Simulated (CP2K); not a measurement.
## Core excitations of chloroketene

Where do the core excitations of chloroketene lie (Cl L₂,₃ and C K edges), and which settings decide that?

Main program and level: CP2K 2026.2; linear-response TDDFT with core-valence separation, all-electron GAPW.

### Step 1. The structure

Bond lengths: O1–C2 1.176 Å, C2–C3 1.292 Å, C3–Cl4 1.704 Å, C3–H5 1.079 Å. Angles: O1–C2–C3 179.1°, C2–C3–Cl4 119.3°, C2–C3–H5 125.1°, Cl4–C3–H5 115.6°.

### Step 2. Relaxing the start structure

The start structure is a rough guess, built from the bonding pattern.

Contents of run.inp:

```
&GLOBAL
  PROJECT mol
  RUN_TYPE GEO_OPT
  PRINT_LEVEL LOW
  PREFERRED_DIAG_LIBRARY SCALAPACK
&END GLOBAL
&MOTION
  &GEO_OPT
    OPTIMIZER BFGS
    MAX_ITER 60
    MAX_FORCE 6.0E-4
    MAX_DR 6.0E-3
    RMS_DR 3.0E-3
  &END GEO_OPT
&END MOTION
&FORCE_EVAL
  &DFT
    BASIS_SET_FILE_NAME BASIS_MOLOPT_UZH
    POTENTIAL_FILE_NAME POTENTIAL_UZH
    CHARGE 0
    &MGRID
      CUTOFF 320
      REL_CUTOFF 40
    &END MGRID
    &SCF
      EPS_SCF 1.0E-6
      MAX_SCF 60
    &END SCF
    &XC
      &XC_FUNCTIONAL PBE
      &END XC_FUNCTIONAL
    &END XC
  &END DFT
  &SUBSYS
    &CELL
      ABC 11 11 11
      PERIODIC XYZ
    &END CELL
    &TOPOLOGY
      &CENTER_COORDINATES
      &END CENTER_COORDINATES
    &END TOPOLOGY
    &COORD
      O     1.989500   -0.172500   -0.241100
      C     0.835000   -0.014100   -0.083500
      C    -0.430200    0.179600    0.095300
      Cl   -1.518400   -1.100600   -0.189500
      H    -0.875900    1.107500    0.418900
    &END COORD
    &KIND O
      BASIS_SET TZV2P-MOLOPT-PBE-GTH-q6
      POTENTIAL GTH-PBE-q6
    &END KIND
    &KIND C
      BASIS_SET TZV2P-MOLOPT-PBE-GTH-q4
      POTENTIAL GTH-PBE-q4
    &END KIND
    &KIND Cl
      BASIS_SET TZV2P-MOLOPT-PBE-GTH-q7
      POTENTIAL GTH-PBE-q7
    &END KIND
    &KIND H
      BASIS_SET TZV2P-MOLOPT-PBE-GTH-q1
      POTENTIAL GTH-PBE-q1
    &END KIND
  &END SUBSYS
&END FORCE_EVAL
```

Launch:

```
OMP_NUM_THREADS=2 cp2k.psmp -i run.inp -o run.out
```

Numbers of over 12 decimals in the logs are rounded to 6 here.

The program printed:

```text
 [... set-up and first SCF ...]
    15 DIIS/Diag.  0.90E-07    0.8     0.00000016       -42.9170865727 -3.66E-12
  *** SCF run converged in    15 steps ***
  Electronic density on regular grids:        -21.9999999918        0.0000000082
  Core density on regular grids:               21.9999999986       -0.0000000014
  Total charge density on r-space grids:        0.0000000068
  Total charge density g-space grids:           0.0000000068
  Overlap energy of the core charge distribution:               3.77064e-06
[...]
Total charge density on r-space grids:        0.0000000892
  Total charge density g-space grids:           0.0000000892
  Overlap energy of the core charge distribution:               2.59275e-06
  Self energy of the core charge distribution:               -103.313081
  Core Hamiltonian energy:                                     28.211708
  Hartree energy:                                              42.318541
  Exchange-correlation energy:                                -10.136682
  Total energy:                                               -42.919512
 ENERGY| Total FORCE_EVAL ( QS ) energy [hartree]            -42.919512
```

Wall time 1.9 min (2 threads of Arm Neoverse V1, shared host); peak memory 0.72 GiB; 3.2 min of CPU time.

The optimisation converged. Bond lengths (Å): O1–C2 1.177, C2–C3 1.323, C3–Cl4 1.737, C–H 1.086.

### Step 3. Cl L₂,₃ edge, PBEh(45%), aug-pc-2

One atom of each bonding pattern is excited: Cl4 (bonded to C).

Contents of run.inp:

```
&GLOBAL
  PROJECT mol
  RUN_TYPE ENERGY
  PRINT_LEVEL LOW
  PREFERRED_DIAG_LIBRARY SCALAPACK
&END GLOBAL
&FORCE_EVAL
  &DFT
    BASIS_SET_FILE_NAME EMSL_BASIS_SETS
    POTENTIAL_FILE_NAME POTENTIAL
    AUTO_BASIS RI_XAS MEDIUM
    CHARGE 0
    &MGRID
      CUTOFF 300
      REL_CUTOFF 50
      NGRIDS 5
    &END MGRID
    &QS
      METHOD GAPW
    &END QS
    &POISSON
      PERIODIC NONE
      PSOLVER WAVELET
    &END POISSON
    &SCF
      SCF_GUESS ATOMIC
      EPS_SCF 1.0E-07
      MAX_SCF 60
    &END SCF
    &RELATIVISTIC
      METHOD ZORA
      ZORA_TYPE MP
      TRANSFORMATION ATOM
    &END RELATIVISTIC
    &XC
      &XC_FUNCTIONAL
        &HYB_GGA_XC_PBEH
          _BETA 0.45
        &END HYB_GGA_XC_PBEH
      &END XC_FUNCTIONAL
      &HF
        FRACTION 0.45
        &MEMORY
          MAX_MEMORY 4800
        &END MEMORY
      &END HF
    &END XC
    &XAS_TDP
      &DONOR_STATES
        DEFINE_EXCITED BY_INDEX
        ATOM_LIST 4
        STATE_TYPES 2p
        N_SEARCH 8
        LOCALIZE
      &END DONOR_STATES
      TAMM_DANCOFF T
      N_EXCITED 16
      EXCITATIONS RCS_SINGLET
      EXCITATIONS RCS_TRIPLET
      SOC
      GRID Cl 150 200
      &KERNEL
        RI_REGION 3
        &XC_FUNCTIONAL
          &HYB_GGA_XC_PBEH
            _BETA 0.45
          &END HYB_GGA_XC_PBEH
        &END XC_FUNCTIONAL
        &EXACT_EXCHANGE
          FRACTION 0.45
        &END EXACT_EXCHANGE
      &END KERNEL
    &END XAS_TDP
    &LOCALIZE
    &END LOCALIZE
  &END DFT
  &SUBSYS
    &CELL
      ABC 12 12 12
      PERIODIC NONE
    &END CELL
    &TOPOLOGY
      &CENTER_COORDINATES
      &END CENTER_COORDINATES
    &END TOPOLOGY
    &COORD
      O     1.998761   -0.176348   -0.266475
      C     0.846870   -0.009492   -0.092243
      C    -0.448097    0.177655    0.101416
      Cl   -1.561255   -1.126379   -0.179807
      H    -0.836279    1.134565    0.437109
    &END COORD
    &KIND O
      BASIS_SET aug-pc-2
      POTENTIAL ALL
    &END KIND
    &KIND C
      BASIS_SET aug-pc-2
      POTENTIAL ALL
    &END KIND
    &KIND Cl
      BASIS_SET aug-pc-2
      POTENTIAL ALL
    &END KIND
    &KIND H
      BASIS_SET aug-pc-2
      POTENTIAL ALL
    &END KIND
  &END SUBSYS
&END FORCE_EVAL
```

The program printed:

```text
[banner, memory and clock lines left out]
 [... set-up lines ...]
 [... banner ...]
 TOTAL NUMBERS AND MAXIMUM NUMBERS
  Total number of            - Atomic kinds:                                   4
                             - Atoms:                                          5
                             - Shell sets:                                    61
                             - Shells:                                        67
                             - Primitive Cartesian functions:                111
                             - Cartesian basis functions:                    249
                             - Spherical basis functions:                    211
  Maximum angular momentum of the orbital basis functions:                     3
 SCF PARAMETERS         Density guess:                                    ATOMIC
                        max_scf:                                              60
                        max_scf_history:                                       0
                        max_diis:                                              4
                        eps_scf:                                        1.00E-07
                        eps_scf_history:                                0.00E+00
                        eps_diis:                                       1.00E-01
                        eps_eigval:                                     1.00E-05
                        level_shift [a.u.]:                             0.000000
                        Mixing method:                           DIRECT_P_MIXING
                        No outer SCF
 Extrapolation method: initial_guess
 Number of electrons:                                                         38
 Number of occupied orbitals:                                                 19
 Number of molecular orbitals:                                                19
 Number of orbital functions:                                                211
 Number of independent orbital functions:                                    211
 SCF WAVEFUNCTION OPTIMIZATION
  Step     Update method      Time    Convergence         Total energy    Change
     1 P_Mix/Diag. 0.40E+00   26.9     0.37397658      -614.8340026832 -6.15E+02
     2 P_Mix/Diag. 0.40E+00    2.9     0.35049861      -614.4291776661  4.05E-01
     3 P_Mix/Diag. 0.40E+00    2.8     0.22492679      -614.2479371934  1.81E-01
     4 P_Mix/Diag. 0.40E+00    2.8     0.14793768      -614.1621350100  8.58E-02
     5 P_Mix/Diag. 0.40E+00    2.9     0.09411693      -614.1191775313  4.30E-02
     6 DIIS/Diag.  0.51E-02    2.9     0.06392663      -614.0965776222  2.26E-02
     7 DIIS/Diag.  0.15E-02    2.8     0.00253646      -614.0674550061  2.91E-02
     8 DIIS/Diag.  0.68E-03    2.9     0.00058766      -614.0674581942 -3.19E-06
     9 DIIS/Diag.  0.11E-02    2.9     0.00050099      -614.0674580508  1.43E-07
    10 DIIS/Diag.  0.15E-03    2.9     0.00012908      -614.0674585469 -4.96E-07
    11 DIIS/Diag.  0.35E-04    2.9     0.00005610      -614.0674585710 -2.41E-08
    12 DIIS/Diag.  0.12E-04    2.9     0.00001071      -614.0674585733 -2.23E-09
    13 DIIS/Diag.  0.67E-05    2.9     0.00000474      -614.0674585734 -1.42E-10
    14 DIIS/Diag.  0.41E-05    2.9     0.00000197      -614.0674585734 -3.29E-11
    15 DIIS/Diag.  0.39E-05    2.9     0.00000122      -614.0674585735 -3.87E-12
    16 DIIS/Diag.  0.47E-06    2.9     0.00000065      -614.0674585735 -3.41E-12
    17 DIIS/Diag.  0.14E-06    2.9     0.00000038      -614.0674585735 -2.50E-12
    18 DIIS/Diag.  0.91E-07    2.9     0.00000012      -614.0674585735  2.84E-12
    19 DIIS/Diag.  0.24E-07    2.9     0.00000001      -614.0674585735  7.96E-13
  *** SCF run converged in    19 steps ***
  Electronic density on regular grids:        -23.5889269535       14.4110730465
  Core density on regular grids:               38.0000000000        0.0000000000
  Hard and soft densities (Lebedev):         -297.4947188179     -283.0836459653
  Total Rho_soft + Rho1_hard - Rho1_soft      -37.9999998060
  Total charge density (r-space):               0.0000001940
  Total Rho_soft + Rho0_soft (g-space):         0.0000000894
  Overlap energy of the core charge distribution:               1.11689e-05
  Self energy of the core charge distribution:               -331.388514
  Core Hamiltonian energy:                                   -288.634049
  Hartree energy:                                              92.186405
  Exchange-correlation energy:                                 -6.647043
  Hartree-Fock Exchange energy:                               -20.884525
  GAPW| Exc from hard and soft atomic rho1:                   -20.169667
  GAPW| local Eh = 1 center integrals:                        -38.530077
  Total energy:                                              -614.067459
  !===========================================================================!
  !                              XAS TDP                                      !
  !    Starting TDDFPT driven X-rays absorption spectroscopy calculations     !
  !===========================================================================!
  # Create and initialize the XAS_TDP environment
 LOCALIZE| The spread relative to a set of orbitals is computed
 LOCALIZE| Orbitals to be localized: Those with index between          1 and        8
 LOCALIZE| Spread defined by the Berry phase operator
 LOCALIZE| Optimal unitary transformation generated by Jacobi algorithm
  XAS_TDP| Reference calculation: Restricted Closed-Shell Kohn-Sham
  XAS_TDP| Tamm-Dancoff Approximation (TDA): On
  XAS_TDP| Transition Dipole Representation: VELOCITY
  XAS_TDP| EPS_PGF_XAS: 1.0E-05 (= EPS_PGF_ORB)
  XAS_TDP| EPS_FILTER: 1.0E-10
  XAS_TDP| Radial Grid(s) Info: Kind,  na,  nr
                                  Cl, 150, 200
  XAS_TDP| RI Region's Radius:  3.00 Ang
  XAS_TDP| XC Kernel Functional(s) used for the kernel:
 [... set-up lines ...]
  XAS_TDP| Exact Exchange Kernel: Yes
  EXACT_EXCHANGE| Scale: 0.450
  EXACT_EXCHANGE| Potential : Coulomb
  EXACT_EXCHANGE| EPS_SCREENING: 1.0E-08
  XAS_TDP| Overlap matrix occupation:  1.00
  # Localizing core orbitals for better identification
    Spread Functional     sum_in -w_i ln(|z_in|^2)    sum_in w_i(1-|z_in|^2)
                          sum_in w_i(1-|z_in|^2)/n
    Initial Spread (Berry) :                 1.1115467392        1.1087561725
                                             0.1385945216
    Localization by iterative Jacobi rotation
    Localization  for spin   1 converged in   3856 iterations
    Spread Functional     sum_in -w_i ln(|z_in|^2)    sum_in w_i(1-|z_in|^2)
                          sum_in w_i(1-|z_in|^2)/n
    Total Spread (Berry) :                   0.9333598948        0.9316264245
                                             0.1164533031
  # Diagonalize localized MOs wrt the KS matrix in the subspace of each excited
    atom for better donor state identification.
  # Assign the relevant subset of the    8  lowest energy MOs to excited atoms
                    Associated    Associated        Distance to   MO spread (Ang^2)
  Spin  MO index    atom index     atom kind    MO center (Ang)   -w_i ln(|z_ij|^2)
     1         1             4            Cl          3.206E-06           3.176E-03
     1         5             4            Cl          1.458E-03           6.562E-02
     1         6             4            Cl          1.231E-03           5.740E-02
     1         7             4            Cl          1.581E-04           5.726E-02
     1         8             4            Cl          1.601E-04           5.727E-02
  # Integrating the xc kernel on the atomic grids ...
      Excited atom, natoms in RI_REGION:
                 4                    4
  # Computing the RI 3-center Coulomb integrals ...
  # Computing the RI 3-center Exchange integrals for batch    1(/   1) of 1 atoms of kind: Cl
  # Start of calculations for donor state of type 2p for atom   4 of kind Cl
    The following localized MO(s) have been associated with the donor state(s)
    based on the overlap with the components of a minimal STO basis:
                                             Spin   MO index     overlap(sum)
                                                1          6          1.61813
                                                1          7          1.54536
                                                1          8          1.33972
    The next best overlap for spin 1 is 0.01022 for MO with index    5
    Mulliken population analysis retricted to the associated MO(s) yields:
                                                  Spin  MO index     charge
                                                     1         6      1.000
                                                     1         7      1.000
                                                     1         8      1.000
    Calculations done:
    First singlet XAS excitation energy (eV):                198.872614
    First triplet XAS excitation energy (eV):                198.623680
    First SOC XAS excitation energy (eV):                    198.101772
  !===========================================================================!
  !     End of TDDFPT driven X-rays absorption spectroscopy calculations      !
  !===========================================================================!
 ENERGY| Total FORCE_EVAL ( QS ) energy [hartree]           -614.067459
```

Run time: 93 s. Hardware: 2 threads; peak memory 2.5 GiB; 2.7 min of CPU time.

211 basis functions. The leading line of an atom is its first one with 35 % of the strongest within 2.5 eV of its lowest line over the strength cut. The first lines with a strength over 0.0003, states within 0.01 eV together:

| atom | energy (eV) | states | strength, one atom |
| --- | --- | --- | --- |
| Cl4 (bonded to C) | 198.26 | 2 | 0.0080 |
|  | 199.78 | 2 | 0.0053 |
|  | 201.49 | 1 | 0.0007 |
|  | 201.58 | 1 | 0.0006 |
|  | 201.66 | 1 | 0.0031 |
|  | 202.37 | 2 | 0.0025 |
|  | 202.50 | 2 | 0.0020 |

Broadened with Gaussians of full width 0.5 eV, alike atoms added (oscillator strength per eV; rows of zeros left out):

| E (eV) | sum |
| --- | --- |
| 197.75 | 0.001 |
| 198.00 | 0.007 |
| 198.25 | 0.015 |
| 198.50 | 0.008 |
| 198.75 | 0.001 |
| 199.50 | 0.004 |
| 199.75 | 0.010 |
| 200.00 | 0.006 |
| 200.25 | 0.001 |
| 201.25 | 0.002 |
| 201.50 | 0.007 |
| 201.75 | 0.007 |
| 202.00 | 0.003 |
| 202.25 | 0.008 |
| 202.50 | 0.014 |
| 202.75 | 0.010 |
| 203.00 | 0.007 |
| 203.25 | 0.009 |
| 203.50 | 0.006 |
| 203.75 | 0.005 |
| 204.00 | 0.012 |
| 204.25 | 0.016 |
| 204.50 | 0.010 |
| 204.75 | 0.012 |
| 205.00 | 0.015 |
| 205.25 | 0.011 |
| 205.50 | 0.013 |
| 205.75 | 0.015 |
| 206.00 | 0.008 |
| 206.25 | 0.006 |
| 206.50 | 0.015 |
| 206.75 | 0.017 |

### Step 4. GW2X correction, Cl L₂,₃ edge

Changed: GW2X switched on. The orbitals of the earlier run with this functional and basis are copied in, so most of the SCF is skipped.

Changes to run.inp since step 3:

```diff
@@ -25,3 +25,3 @@
     &SCF
-      SCF_GUESS ATOMIC
+      SCF_GUESS RESTART
       EPS_SCF 1.0E-07
@@ -72,2 +72,4 @@
       &END KERNEL
+      &GW2X
+      &END GW2X
     &END XAS_TDP
```

The program printed:

```text
 [... SCF ...]
 Total energy:                                              -614.067459
 [...]
  # Start of calculations for donor state of type 2p for atom   4 of kind Cl
    The following localized MO(s) have been associated with the donor state(s)
    based on the overlap with the components of a minimal STO basis:
                                             Spin   MO index     overlap(sum)
                                                1          6          1.61813
                                                1          7          1.54536
                                                1          8          1.33972
    The next best overlap for spin 1 is 0.01022 for MO with index    5
    Mulliken population analysis retricted to the associated MO(s) yields:
                                                  Spin  MO index     charge
                                                     1         6      1.000
                                                     1         7      1.000
                                                     1         8      1.000
    - GW2X correction for donor MO with spin  1 and MO index    6:
                             iteration                convergence (eV)
                                     1                       10.738324
                                     2                        1.175943
                                     3                        0.007293
      Final GW2X shift for this donor MO (eV):   2.652396
    - GW2X correction for donor MO with spin  1 and MO index    7:
                             iteration                convergence (eV)
                                     1                       10.806992
[...]
Final GW2X shift for this donor MO (eV):   2.747152
    - GW2X correction for donor MO with spin  1 and MO index    8:
                             iteration                convergence (eV)
[...]
2                        1.185192
                                     3                        0.008195
      Final GW2X shift for this donor MO (eV):   2.742083
    Calculations done:
    First singlet XAS excitation energy (eV):                201.614696
    First triplet XAS excitation energy (eV):                201.282845
    First SOC XAS excitation energy (eV):                    200.788012
    Ionization potentials for XPS (GW2X + SOC):              208.334382
                                                             206.898121
                                                             206.753610
  !===========================================================================!
  !     End of TDDFPT driven X-rays absorption spectroscopy calculations      !
  !===========================================================================!
 ENERGY| Total FORCE_EVAL ( QS ) energy [hartree]           -612.776280
```

The job ended after 44 s (2 threads; peak memory 2.8 GiB; 75 s of CPU time).

The closing ENERGY line (-612.776 Ha) differs from the SCF total energy (-614.067 Ha); it is printed after the GW2X step and isn't used here.

The lowest line over the strength cut lies at 200.99 eV, against 198.26 eV (PBEh(45%), aug-pc-2).

Core ionisation energies at this level: Cl4 206.75/206.90/208.33 eV; the 2p½ level lies 1.51 eV above the 2p3/2 pair.

[end of part 1 of 3]

[Banner, clock and machine lines of the logs are left out without a mark of their own.]

[Logs are printed without paths, hosts, clocks, repeated set-up lines and the standing remarks that a program may print on its own settings, such as how far it seeks lower states.]

[Hosts, paths, dates, database ids (printed as entryN), source tags and the programs' standing remarks are cut or masked in the printed files.]
